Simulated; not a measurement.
**Pt(100) / 5.0 Å / 1 layer Ag(100) / 5.0 Å / Pt(100): current against voltage**

Aim: the current through Pt(100) / 5.0 Å / 1 layer Ag(100) / 5.0 Å / Pt(100) against voltage, with the density solved under bias.

Method: plane-wave DFT, PBE, PAW files; density and current solved under bias between two reservoirs (Landauer), atoms on ideal sites.

### Step 1. Set-up

The cell holds 27 atoms: 26 Pt and 1 Ag. Cell: a = 2.773 Å, b = 2.773 Å, c = 71.062 Å, α = 90.0°, β = 90.0°, γ = 90.0°. It derives from Pt and Ag. Regions: left lead, 13 atoms (13 Pt); right lead, 13 atoms (13 Pt); film, 1 atom (1 Ag). Vacuum lies along c.

### Step 2. With a voltage probe of 100 meV

The density is solved on a 7×7 mesh with one point along the slab's normal, since vacuum closes the cell; the transmission takes a finer 14×14 mesh, because tunnelling weighs small parts of the zone. The current is taken at 300 K, and the energy step of 0.036 eV resolves that Fermi function; the density is filled with the wider smearing of 0.1 eV, which the coarser mesh needs. The outer part of each lead acts as a reservoir. The middle film gets a voltage probe: a level width of 0.1 eV and a Fermi level of its own, at which no net current enters it.

input.yaml

```yaml
crystal:
  lattice:
    - [2.7731313745, 0.0, 0.0]
    - [0.0, 2.7731313745, 0.0]
    - [0.0, 0.0, 71.0616]
  atoms:
    - { symbol: Pt, position: [0.0, 0.0, 0.0985060849] }
    - { symbol: Pt, position: [0.5, 0.5, 0.1261004537] }
    - { symbol: Pt, position: [0.0, 0.0, 0.1536948225] }
    - { symbol: Pt, position: [0.5, 0.5, 0.1812891913] }
    - { symbol: Pt, position: [0.0, 0.0, 0.2088835602] }
    - { symbol: Pt, position: [0.5, 0.5, 0.236477929] }
    - { symbol: Pt, position: [0.0, 0.0, 0.2640722978] }
    - { symbol: Pt, position: [0.5, 0.5, 0.2916666667] }
    - { symbol: Pt, position: [0.0, 0.0, 0.3192610355] }
    - { symbol: Pt, position: [0.5, 0.5, 0.3468554043] }
    - { symbol: Pt, position: [0.0, 0.0, 0.3744497732] }
    - { symbol: Pt, position: [0.5, 0.5, 0.402044142] }
    - { symbol: Pt, position: [0.0, 0.0, 0.4296385108] }
    - { symbol: Ag, position: [0.5, 0.5, 0.5] }
    - { symbol: Pt, position: [0.0, 0.0, 0.5703614892] }
    - { symbol: Pt, position: [0.5, 0.5, 0.597955858] }
    - { symbol: Pt, position: [0.0, 0.0, 0.6255502268] }
    - { symbol: Pt, position: [0.5, 0.5, 0.6531445957] }
    - { symbol: Pt, position: [0.0, 0.0, 0.6807389645] }
    - { symbol: Pt, position: [0.5, 0.5, 0.7083333333] }
    - { symbol: Pt, position: [0.0, 0.0, 0.7359277022] }
    - { symbol: Pt, position: [0.5, 0.5, 0.763522071] }
    - { symbol: Pt, position: [0.0, 0.0, 0.7911164398] }
    - { symbol: Pt, position: [0.5, 0.5, 0.8187108087] }
    - { symbol: Pt, position: [0.0, 0.0, 0.8463051775] }
    - { symbol: Pt, position: [0.5, 0.5, 0.8738995463] }
    - { symbol: Pt, position: [0.0, 0.0, 0.9014939151] }
kpoints:
  mp_grid: { grid: [7, 7, 1] }
hamiltonian:
  xc: pbe
scf:
  occupations: { method: fermi_dirac, width: 0.1 }
  max_iter: 80
output:
  current_voltage:
    leads: [[5, 7], [19, 21]]
    bias: [0.5]
    kmesh: [14, 14]
    de: 0.036
    electrode_ends: [12, 14]
    voltage_probe: { sites: [13, 13], broadening: 0.1 }
  write_potential: true
  write_density: true
  volumetric_format: npy
```

Run with:

```console
$ dft run input.yaml --threads 4 --pin off --max-ram 15360MiB --backend cpu --events-out ev --progress --plain --runs-dir out
```

Numbers of over 12 decimals in the logs are rounded to 6 here.

The log of the run:

```text
Engine: dft, aarch64-unknown-linux-gnu
Pseudopotentials: kind: paw
Pseudopotential: Pt, paw, valence charge 18, recommended cutoff 420 eV (normal), Pt.paw
Pseudopotential: Ag, paw, valence charge 19, recommended cutoff 420 eV (normal), Ag.paw
Functional definition: PBE
  parameter kappa = 0.804
  parameter beta = 0.066725
  exchange = pbe_x(kappa = kappa, mu = beta*pi^2/3)
  correlation = pbe_c(beta = beta)
Crystal: 27 atoms, lattice volume = 546.482 Å³
Basis set: ecut = 420 eV, 10889 PW (Γ)
Bands: 293, of which v1, the nominal top of the filled ones, is band 244 counted from 1 (243 counted from 0)
Symmetry: 16 space group operations
Space group: P4/mmm (ITA 123), of the structure as read, at distance tolerance 8.2e-5 Å
k-points: 10 of 49
Non-local potential: Pt, projectors of the file, l = 0: 3, l = 1: 2, l = 2: 2, l = 3: 1
Non-local potential: Ag, projectors of the file, l = 0: 3, l = 1: 2, l = 2: 2, l = 3: 1
PAW form: soft (Blöchl's): semilocal exchange-correlation on the pseudo side does not see the compensation charge
PAW one-centre angular grid: Pt, 590 points (default); XC on 64 Gauss nodes
PAW one-centre angular grid: Ag, 590 points (default); XC on 64 Gauss nodes
Initial density: superposition of atomic densities (neutral atoms: chi_scale 0, normalization atom), corrected by the library's trained network
Initial wavefunctions: pseudopotential atomic-orbital guess
Functional: x = pbe(κ = 0.804, μ = 0.219515), c = pbe(β = 0.066725)
SCF iter   1: F=—  HF=-333185.627417 eV  |F-HF|=—  |Δ(HF+E_count)|=         —  Δρ=2.13e-2  dr2=1.15e2  ethr=1.77e-3  ⟨swp⟩=6.9  Hψ=10999  notcnv=0  defer=128
preconditioner: auto → LDOS  [metal: Δε(μ)=0.002 eV  Ē_g=8.210 eV  σ=0.100 eV  W_gap=0.00  n_scr=192 (ndim 8)  ℏωp=26.1 eV  f_vac=0.219  D(μ)=42.49/eV (n_scr^D=532)  β→1.0]
SCF iter   2: F=—  HF=-333185.524239 eV  |F-HF|=—  |Δ(HF+E_count)|=   1.03e-1  Δρ=8.33e-3  dr2=3.02e1  ethr=1.77e-3  ⟨swp⟩=2.2  Hψ=3428  notcnv=0  defer=212
SCF iter   3: F=—  HF=-333185.082787 eV  |F-HF|=—  |Δ(HF+E_count)|=   4.41e-1  Δρ=3.05e-3  dr2=1.78e-1  ethr=1.77e-3  ⟨swp⟩=1.7  Hψ=3261  notcnv=0  defer=200
SCF iter   4: F=—  HF=-333185.077813 eV  |F-HF|=—  |Δ(HF+E_count)|=   4.97e-3  Δρ=1.08e-3  dr2=6.25e-2  ethr=3.65e-5  ⟨swp⟩=2.1  Hψ=3622  notcnv=0  defer=216
SCF iter   5: F=—  HF=-333185.077794 eV  |F-HF|=—  |Δ(HF+E_count)|=   1.86e-5  Δρ=6.09e-4  dr2=1.59e-2  ethr=1.28e-5  ⟨swp⟩=1.3  Hψ=2769  notcnv=0  defer=214
SCF iter   6: F=—  HF=-333185.077743 eV  |F-HF|=—  |Δ(HF+E_count)|=   5.05e-5  Δρ=2.56e-4  dr2=1.69e-3  ethr=3.27e-6  ⟨swp⟩=1.5  Hψ=2720  notcnv=0  defer=214
SCF iter   7: F=—  HF=-333185.077781 eV  |F-HF|=—  |Δ(HF+E_count)|=   3.78e-5  Δρ=9.03e-5  dr2=1.75e-4  ethr=3.48e-7  ⟨swp⟩=2.0  Hψ=3439  notcnv=0  defer=214
SCF iter   8: F=—  HF=-333185.077799 eV  |F-HF|=—  |Δ(HF+E_count)|=   1.73e-5  Δρ=3.44e-5  dr2=1.60e-5  ethr=3.59e-8  ⟨swp⟩=2.0  Hψ=3607  notcnv=0  defer=214
SCF iter   9: F=—  HF=-333185.076873 eV  |F-HF|=—  |Δ(HF+E_count)|=   9.25e-4  Δρ=1.54e-5  dr2=3.65e-6  ethr=3.29e-9  ⟨swp⟩=2.2  Hψ=4231  notcnv=0  defer=214
SCF iter  10: F=—  HF=-333185.076873 eV  |F-HF|=—  |Δ(HF+E_count)|=   1.54e-7  Δρ=7.37e-6  dr2=8.75e-7  ethr=7.50e-10  ⟨swp⟩=2.3  Hψ=4317  notcnv=0  defer=214
SCF iter  11: F=—  HF=-333185.076873 eV  |F-HF|=—  |Δ(HF+E_count)|=   6.75e-9  Δρ=4.05e-6  dr2=2.02e-7  ethr=1.80e-10  ⟨swp⟩=3.0  Hψ=5100  notcnv=0  defer=214
SCF iter  12: F=-333185.076873 eV  HF=-333185.076873 eV  |F-HF|=2.92e-8  |Δ(HF+E_count)|=   1.46e-8  Δρ=1.24e-6  dr2=3.10e-8  ethr=2.05e-11  ⟨swp⟩=12.4  Hψ=11256  notcnv=0
SCF 1 converged in 12 iterations: F = -333185.076873 eV  dr2 = 3.10e-8
  greatest PAW one-centre occupation: 1.000 electrons in one spin orbital (limit 2), on the Ag atom at site 13 (counted from 0), in its partial waves of l = 0
bias +0 V, iteration  1: dr2 2.41e-1 eV, mean Fermi level 15.9474 eV
bias +0 V, iteration  2: dr2 5.62e-3 eV, mean Fermi level 15.9461 eV
bias +0 V, iteration  3: dr2 4.14e-3 eV, mean Fermi level 15.9488 eV
bias +0 V, iteration  4: dr2 2.34e-4 eV, mean Fermi level 15.9481 eV
bias +0 V, iteration  5: dr2 5.87e-5 eV, mean Fermi level 15.9485 eV
bias +0 V, iteration  6: dr2 8.30e-6 eV, mean Fermi level 15.9483 eV
bias +0 V, iteration  7: dr2 2.06e-6 eV, mean Fermi level 15.9484 eV
bias +0 V, iteration  8: dr2 1.63e-7 eV, mean Fermi level 15.9483 eV
bias +0 V, iteration  9: dr2 2.59e-8 eV, mean Fermi level 15.9484 eV
transmission: 180 of 1800 steps passed
transmission: 364 of 1800 steps passed
[...]
transmission: 1800 of 1800 steps passed
bias +0.5 V, iteration  1: dr2 2.81e3 eV, mean Fermi level 15.9812 eV
bias +0.5 V, iteration  2: dr2 5.23e2 eV, mean Fermi level 15.9557 eV
bias +0.5 V, iteration  3: dr2 5.48e0 eV, mean Fermi level 15.9463 eV
bias +0.5 V, iteration  4: dr2 1.79e-1 eV, mean Fermi level 15.9485 eV
bias +0.5 V, iteration  5: dr2 3.18e-3 eV, mean Fermi level 15.9479 eV
bias +0.5 V, iteration  6: dr2 8.71e-4 eV, mean Fermi level 15.9481 eV
bias +0.5 V, iteration  7: dr2 1.20e-4 eV, mean Fermi level 15.9481 eV
bias +0.5 V, iteration  8: dr2 7.13e-5 eV, mean Fermi level 15.9481 eV
bias +0.5 V, iteration  9: dr2 9.33e-7 eV, mean Fermi level 15.9481 eV
bias +0.5 V, iteration 10: dr2 6.02e-7 eV, mean Fermi level 15.9481 eV
bias +0.5 V, iteration 11: dr2 9.36e-8 eV, mean Fermi level 15.9481 eV
transmission: 180 of 1800 steps passed
transmission: 364 of 1800 steps passed
[...]
transmission: 1800 of 1800 steps passed
bias +0.5 V, iteration  1: dr2 8.04e-3 eV, mean Fermi level 15.9477 eV
bias +0.5 V, iteration  2: dr2 1.65e-3 eV, mean Fermi level 15.9469 eV
bias +0.5 V, iteration  3: dr2 6.12e-5 eV, mean Fermi level 15.9461 eV
bias +0.5 V, iteration  4: dr2 6.46e-7 eV, mean Fermi level 15.9461 eV
bias +0.5 V, iteration  5: dr2 4.40e-7 eV, mean Fermi level 15.9461 eV
bias +0.5 V, iteration  6: dr2 7.26e-8 eV, mean Fermi level 15.9461 eV
transmission: 180 of 1800 steps passed
transmission: 364 of 1800 steps passed
[...]
transmission: 1800 of 1800 steps passed
bias +0.5 V, iteration  1: dr2 3.18e-3 eV, mean Fermi level 15.9464 eV
bias +0.5 V, iteration  2: dr2 2.71e-4 eV, mean Fermi level 15.9470 eV
bias +0.5 V, iteration  3: dr2 3.01e-5 eV, mean Fermi level 15.9474 eV
bias +0.5 V, iteration  4: dr2 2.73e-7 eV, mean Fermi level 15.9473 eV
bias +0.5 V, iteration  5: dr2 1.53e-7 eV, mean Fermi level 15.9473 eV
bias +0.5 V, iteration  6: dr2 1.36e-8 eV, mean Fermi level 15.9473 eV
transmission: 180 of 1800 steps passed
transmission: 364 of 1800 steps passed
[...]
transmission: 1800 of 1800 steps passed
WARN: The output density's exchange-correlation potential varies sharply where the density is thin. Do not read a vacuum level from v_tot or v_xc, or from such a field of the output density. On a cell that repeats whose density bears no net charge and no dipole along the vacuum's axis use v_es (v_loc + v_h of the components); under efield.dipole_correction with no amplitude use v_es + v_field, which holds any externa [...]
SCF converged after 12 iterations
Free energy (F): -333185.076873 eV
Harris-Foulkes:  -333185.076873 eV  (|F-HF|=2.92e-8)
Internal energy: -333183.593096 eV  (E = F + TS)
E sigma→0 (E₀):  -333184.334985 eV
Entropy (-TS):   -1.483776 eV (-54.955 meV/atom)
Fermi energy:    15.942103 eV
--- Per-component energies (eV) ---
  E_band       = -7027.541231
  E_kinetic    = 17115.786883
  E_local      = -732888.509028  (includes V_loc(G=0)·N_el)
  E_nonlocal   = 5280.925872
  E_hartree    = 359744.616280
  E_xc         = -6990.763387
  E_vxc        = -8107.829269  (∫ρ·V_xc dr)
  E_paw        = -249709.393805  (= ΣΔE_a)
  E_vpaw       = -7917.108256  (= ΣTr[D̂ρ^β])
  E_aug_tail   = 0.005625  (compensation charges beyond the density's cutoff)
  E_ewald      = 274263.738462
  E_smearing   = -1.483776  (= −TS)
  E_closure    = 0.000000  (closes the sum)
  Σ components = -333185.076873   (vs F -333185.076873, Δ=0.00e0)
--- Band table (eV; the first three rows and the last of 10) ---
  k-point 0: bands = [... 240 lower, 15.4946, 15.4946, 15.5646, 15.5646, 15.5753, 15.6111, 15.7289, 15.7289, ... 45 higher]
  k-point 1: bands = [... 240 lower, 15.2291, 15.2481, 15.2485, 15.2485, 15.4860, 15.4860, 15.6135, 15.6135, ... 45 higher]
  k-point 2: bands = [... 240 lower, 15.4621, 15.4621, 15.5542, 15.5626, 15.6480, 15.6480, 15.7352, 15.7352, ... 45 higher]
  k-point 9: bands = [... 240 lower, 16.5579, 16.5752, 16.5752, 16.9001, 16.9001, 17.7580, 17.7581, 18.6472, ... 45 higher]
--- Current–voltage curve ---
  leads      : [5, 7] from 7.00 to 30.53 and [19, 21] from 40.53 to 64.06 Å, reservoirs outside 21.97 and 49.09
  electrodes : end at 30.53 and 40.53 Å
  density    : 299 bands, filled at a thermal energy of 1.000e-1 eV; current at 300 K
  bias (V)   current (A)   every other point   every other energy   edges, levels   drop (V)   electrons moved   misfit (meV)   iterations
        +0      0.0000e0            0.0000e0             0.0000e0        0.0000e0     +0.000            0.00e0           35.7   9
      +0.5     2.8184e-7           3.4168e-7            2.8383e-7       1.5938e-8     +0.499           4.54e-3           36.1   23
  At 0 V the conductance is 5.0940e-7 S, 6.6240e12 S/m².
```

Elapsed: 23 min, on 4 threads of Arm Neoverse V2, shared host; peak memory 4.7 GiB.

In the SCF lines HF is the Harris–Foulkes energy and dr2 the Hartree energy of the density residual, in eV; the loop may stop once dr2 is under the threshold and the program's other checks hold. Hψ counts applications of the Hamiltonian.

Numbers from this step:

```
free energy                               : -333185.0769 eV
energy at zero smearing                   : -333184.3350 eV
Fermi energy                              : 15.94 eV
conductance at 0 V                        : 6.62e12 S/m²
conductance at 0 V per cell               : 0.006575 G₀
current at 0.5 V                          : 2.82e-7 A
voltage drop at 0.5 V                     : 0.4987 V
cell area                                 : 7.690 Å²
I/V at the lowest positive bias, per cell : 0.007275 G₀
```

Cell area 7.690 Å². Current through one cell, I against bias:

```
bias (V)  current through one cell, I (nA)
   0.000                                 0
   0.500                               282
```

Curves for up to five of the biases; the window between the two Fermi levels is ±V/2. Transmission per spin, zone mean against energy, zero at the mean Fermi level; read off at these points:

```csv
energy (eV),0 V,0.5 V
-0.540,-,0.00533
-0.504,-,0.00495
-0.468,-,0.00393
-0.432,-,0.00316
-0.396,-,0.00267
-0.360,-,0.00235
-0.324,-,0.00221
-0.288,0.00921,0.00239
-0.252,0.00836,0.00235
-0.216,0.00606,0.00224
-0.180,0.00450,0.00296
-0.144,0.00385,0.00262
-0.108,0.00239,0.00267
-0.072,0.00246,0.00361
-0.036,0.00256,0.00422
0.000,0.00252,0.00381
0.036,0.00246,0.00310
0.072,0.00239,0.00254
0.108,0.00228,0.00232
0.144,0.00216,0.00228
0.180,0.00236,0.00243
0.216,0.00249,0.00266
0.252,0.00273,0.00289
0.288,0.00279,0.00306
0.324,-,0.00302
0.360,-,0.00271
0.396,-,0.00274
0.432,-,0.00297
0.468,-,0.00301
0.504,-,0.00327
0.540,-,0.00337
```

Table of open channels of the leads at 0 V, zone mean by energy, zero at the Fermi level:

| energy (eV) | channels left | channels right |
| --- | --- | --- |
| -0.288 | 2.39 | 2.39 |
| -0.252 | 2.53 | 2.53 |
| -0.216 | 2.45 | 2.45 |
| -0.180 | 2.51 | 2.51 |
| -0.144 | 2.51 | 2.51 |
| -0.108 | 2.27 | 2.27 |
| -0.072 | 2.12 | 2.12 |
| -0.036 | 1.95 | 1.95 |
| 0.000 | 1.99 | 1.99 |
| 0.036 | 1.80 | 1.80 |
| 0.072 | 1.54 | 1.54 |
| 0.108 | 1.31 | 1.31 |
| 0.144 | 1.33 | 1.33 |
| 0.180 | 1.23 | 1.23 |
| 0.216 | 1.23 | 1.23 |
| 0.252 | 1.15 | 1.15 |
| 0.288 | 1.17 | 1.17 |

Table of Hartree potential energy less that at 0 V, planar mean, 0.5 V by z:

| z (Å) | Hartree potential energy less that at 0 V, planar mean, 0.5 V (eV) |
| --- | --- |
| 0 | 2.4e-4 |
| 2 | 0.0908 |
| 4 | 0.181 |
| 6 | 0.248 |
| 8 | 0.249 |
| 10 | 0.249 |
| 12 | 0.249 |
| 14 | 0.249 |
| 16 | 0.249 |
| 18 | 0.248 |
| 20 | 0.248 |
| 22 | 0.248 |
| 24 | 0.248 |
| 26 | 0.249 |
| 28 | 0.248 |
| 30 | 0.247 |
| 32 | 0.228 |
| 34 | 0.0475 |
| 36 | 0.0139 |
| 38 | -0.126 |
| 40 | -0.252 |
| 42 | -0.250 |
| 44 | -0.251 |
| 46 | -0.250 |
| 48 | -0.250 |
| 50 | -0.251 |
| 52 | -0.251 |
| 54 | -0.251 |
| 56 | -0.251 |
| 58 | -0.251 |
| 60 | -0.251 |
| 62 | -0.251 |
| 64 | -0.251 |
| 66 | -0.225 |
| 68 | -0.139 |
| 70 | -0.0478 |

The biased cycles converged, and the potential of a lead differs from one period to the next by at most 36 meV, within some hundredths of an eV as wanted.

By hand: at 0.5 V the transmission averages 0.00288 per spin between −V/2 and V/2, so I ≈ G0 T V = 7.748×10⁻⁵ S × 0.00288 × 0.5 V = 1.1e-7 A, against 2.8e-7 A from the program's sum. The listed transmission is the coherent part alone; the rest of the current passes by way of the voltage probe.

(Continued in part 2 of 2.)

[Logs are printed without paths, hosts, clocks, repeated set-up lines and the standing remarks that a program may print on its own settings, such as how far it seeks lower states.]

[Hosts, paths, dates, database ids (printed as entryN), source tags and the programs' standing remarks are cut or masked in the printed files.]
